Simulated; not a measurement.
# The stack of 1T-MnBr2 under Ga2S2, upper layer turned by 180° between two gates, part 4 of 4

How does the stack of 1T-MnBr2 under Ga2S2, upper layer turned by 180° take up charge from its gate?

Plane-wave DFT, PBE-D3(BJ), built-in PAW.

So far. Step 9 (Gated layer, added electrons -15×10¹³ per cm²): Against the uncharged case this takes -5.08 V.

**12. Varying the input**

Another changed input: it repeats the earlier run at 3 × 10¹³ added electrons per cm² with accuracy to high, scf.eigensolver.kind to davidson and basis.precision to f64.

input.yaml

```yaml
crystal:
  lattice:
    - [3.667770591, 0.0, 0.0]
    - [-1.8338852955, 3.176382507, 0.0]
    - [0.0, 0.0, 51.5232716994]
  atoms:
    - { symbol: Br, position: [0.6666666667, 0.3333333333, 0.393996719], spin: 0.12 }
    - { symbol: Mn, position: [0.0, 0.0, 0.4248900598], spin: 4.37 }
    - { symbol: Br, position: [0.3333333333, 0.6666666667, 0.4556462172], spin: 0.12 }
    - { symbol: S, position: [0.0, 0.0, 0.5174937524] }
    - { symbol: Ga, position: [0.3333333333, 0.6666666667, 0.5379271283] }
    - { symbol: Ga, position: [0.3333333333, 0.6666666667, 0.5855127325] }
    - { symbol: S, position: [0.0, 0.0, 0.606003281] }
  periodic: [true, true, false]
  symmetry: { detect: true }
magnetization:
  spin_polarized: true
total_charge: -0.03495
kpoints:
  mp_grid: { grid: [36, 36, 1] }
hamiltonian:
  xc: pbe
  dispersion: d3bj
scf:
  occupations: { method: fermi_dirac, width: 0.05 }
  convergence: { dr2_threshold: 1.0e-10 }
  eigensolver: { kind: davidson }
output:
  forces: true
  eigenvalues: true
  write_potential: true
  write_density: true
  volumetric_format: npy
external_charges:
  - { charge: 0, barrier: 10, axis: 3, height: 33.723, sigma: 0.25 }
  - { charge: 0.017475, axis: 3, height: 35.223, sigma: 0.33 }
  - { charge: 0, barrier: 10, axis: 3, height: 17.8, sigma: 0.25 }
  - { charge: 0.017475, axis: 3, height: 16.3, sigma: 0.33 }
accuracy: high
basis:
  precision: f64
```

Started as:

```console
$ dft run input.yaml --threads 4 --pin off --max-ram 12288MiB --backend cpu --events-out ev --progress --plain --runs-dir out
```

Numbers of over 12 decimals in the logs are rounded to 6 here.

Log:

```text
[...]
Crystal: 7 atoms, lattice volume = 600.259 Å³
Basis set: ecut = 420 eV, 11693 PW (Γ), exchange–correlation on 60×60×800 points (8 copies of the dense FFT grid, shifted against one another)
Bands: 43, of which v1, the nominal top of the filled ones, is band 34 counted from 1 (33 counted from 0)
Symmetry: 6 space group operations
[...]
k-points: 127 of 1296 (time reversal used)
[...]
Starting moments: Σ|m| = 4.61 μB on 3 of 7 sites
[...]
SCF iter  16: F=-18841.993671 eV  HF=-18841.993671 eV  |F-HF|=8.69e-10  |Δ(HF+E_count)|=  6.91e-11  Δρ=1.81e-8 (↑1.81e-8 ↓1.47e-8)  dr2=3.91e-12  dr2_m=6.54e-13  M=4.965 μB ∫|m|=4.967 μB  ethr=1.52e-12 (applied; sched 1.00e-12)  ⟨swp⟩=2.1  Hψ=19545  notcnv=0
SCF 1 converged in 16 iterations: F = -18841.993671 eV  dr2 = 3.91e-12
  Residual-converged pass: ⟨swp⟩=8.7  Hψ=59277  notcnv=0  max |occ|·‖R‖ = 1.0e-8 eV (tolerance 1.0e-8 eV)  dr2=6.25e-12  dr2_m=1.53e-12  dr2_onsite=1.94e-12  max |Δocc| = 2.3e-8
[...]
the search or the solves at the SCF's close seem to have found levels that the self-consistency loop had missed (the run counts 4). By its estimate they hold under 1e-12 electrons; where the run keeps them, the occupations were computed again with them
[...]
SCF converged after 16 iterations
Magnetization: 4.9653 μB (36.0001 up, 31.0348 down)
Absolute magnetization: 4.9656 μB (∫|ρ↑−ρ↓|, with the PAW one-centre terms)
[...]
Per-site moments (μB) at R_I (Å): [(0.119669, 1.092757), (4.345460, 1.091008), (0.118670, 1.091008), (0.00130888, 0.975504), (0.000539886, 0.975504), (0.000202085, 0.976046), (0.000396179, 0.976046)]
Free energy (F): -18841.993671 eV
[...]
Internal energy: -18841.989385 eV  (E = F + TS)
E sigma→0 (E₀):  -18841.991528 eV
Entropy (-TS):   -0.004286 eV (-0.612 meV/atom)
Fermi energy:    -3.265919 eV
[...]
--- Forces (eV/Å), atoms and charges each counted from 1 ---
  atom   1  Br    -0.00000000    -0.00000000     0.08952710
  atom   2  Mn    -0.00000000    -0.00000000     0.01113330
  atom   3  Br     0.00000000     0.00000000     0.01879399
  atom   4  S     -0.00000000    -0.00000000     0.04493777
  atom   5  Ga     0.00000000     0.00000000    -0.05220008
  atom   6  Ga     0.00000000     0.00000000    -0.06972544
  atom   7  S     -0.00000000    -0.00000000    -0.04017745
  external charge   1     0.00000000     0.00000000     0.11442732
  external charge   2     0.00000000     0.00000000    -0.00236965
  external charge   3     0.00000000     0.00000000    -0.11671685
  external charge   4     0.00000000     0.00000000     0.00236983
  max |Σ_I F_I| component, the external charges' with the atoms': 1.63e-7 eV/Å
--- Band table (eV; the first three rows and the last of 254) ---
  k-point 0 ↑: bands = [... 30 lower, -6.2650, -5.9353, -5.9353, -5.2499, -4.4210, -4.4210, -3.1113, -2.0639, ... 5 higher]
  k-point 1 ↑: bands = [... 30 lower, -6.2756, -5.9462, -5.9313, -5.2380, -4.4484, -4.4259, -3.0571, -2.0157, ... 5 higher]
  k-point 2 ↑: bands = [... 30 lower, -6.3070, -5.9668, -5.9211, -5.2130, -4.5242, -4.4397, -2.9103, -1.8830, ... 5 higher]
  k-point 126 ↓: bands = [... 30 lower, -6.6217, -2.5139, -2.3562, -2.3117, -2.2945, -1.6746, -1.6265, -1.4479, ... 5 higher]
```

It took 7.8 min on 4 threads of Arm Neoverse V2, shared host; peak memory 3.2 GiB.

This step gave:

| Property | Result |
| --- | --- |
| energy at zero smearing | -18841.9915 eV |
| site moments | 0.1197, 4.345, 0.1187, 0.001309, 5.40e-4, 2.02e-4, 3.96e-4 μB |
| potential beyond the upper barrier and gate, less the barrier, from the Fermi level | 3.100 eV |

Force by atom:

```tsv
atom	x (eV/Å)	y (eV/Å)	z (eV/Å)	size
Br1	0.0000	0.0000	0.0895	0.0895
Mn2	0.0000	0.0000	0.0111	0.0111
Br3	0.0000	0.0000	0.0188	0.0188
S4	0.0000	0.0000	0.0449	0.0449
Ga5	0.0000	0.0000	-0.0522	0.0522
Ga6	0.0000	0.0000	-0.0697	0.0697
S7	0.0000	0.0000	-0.0402	0.0402
```

```tsv
quantity	this run	earlier run	difference
total moment (μB)	4.965	4.965	2.0e-8
potential beyond the upper barrier and gate, less the barrier, from the Fermi level (eV)	3.100	3.100	0
```

Nothing in the table moves by 0.01 in its unit. The run took 16 SCF cycles against 15.

**13. Outcome**

```
gap with uncharged gates                       : 1.15 eV
gate voltage at 15×10¹³ holes per cm²          : -5.08 V
gate voltage at 15×10¹³ electrons per cm²      : +5.28 V
total capacitance near 11.5×10¹³ holes per cm² : 5.43 µF/cm²
```

**Reading.** Putting 15×10¹³ holes per cm² on the layer takes -5.08 V on the gates; how far the Fermi level moves against the bands is taken for single layers without spin and with an even electron count alone. Between the first holes and the first electrons the voltage runs over 3.17 V: the drop across the plates for that charge, plus the way of the Fermi level through the region of the 1.15 eV gap. The zero of the voltage lies where the smearing puts the uncharged Fermi level. Plates 4 Å apart on both sides would give 4.43 µF/cm² in vacuum; the computed total runs from 2.9 to 5.51 µF/cm². A value over that of the plates means that the screening charge has its centre outside the outer atoms; a low density of states works the other way. The moment changes from 4.87 to 4.88 μB over the range of doping. Few carriers sample few k-points, so the slopes at the lowest densities depend on the mesh and on the temperature. The gates are charged sheets behind model barriers, not atoms. The magnetic order is the one reached from the typed start; other orders were not compared. Spin-orbit coupling is left out.

[Logs are printed without paths, hosts, clocks, repeated set-up lines and the standing remarks that a program may print on its own settings, such as how far it seeks lower states.]

[Hosts, paths, dates, database ids (printed as entryN), source tags and the programs' standing remarks are cut or masked in the printed files.]

[Maps of the electrostatic potential energy from the program leave out the sawtooth potential of an applied field or a dipole correction, so their vacuum need not be flat; planar profiles and work functions include it.]
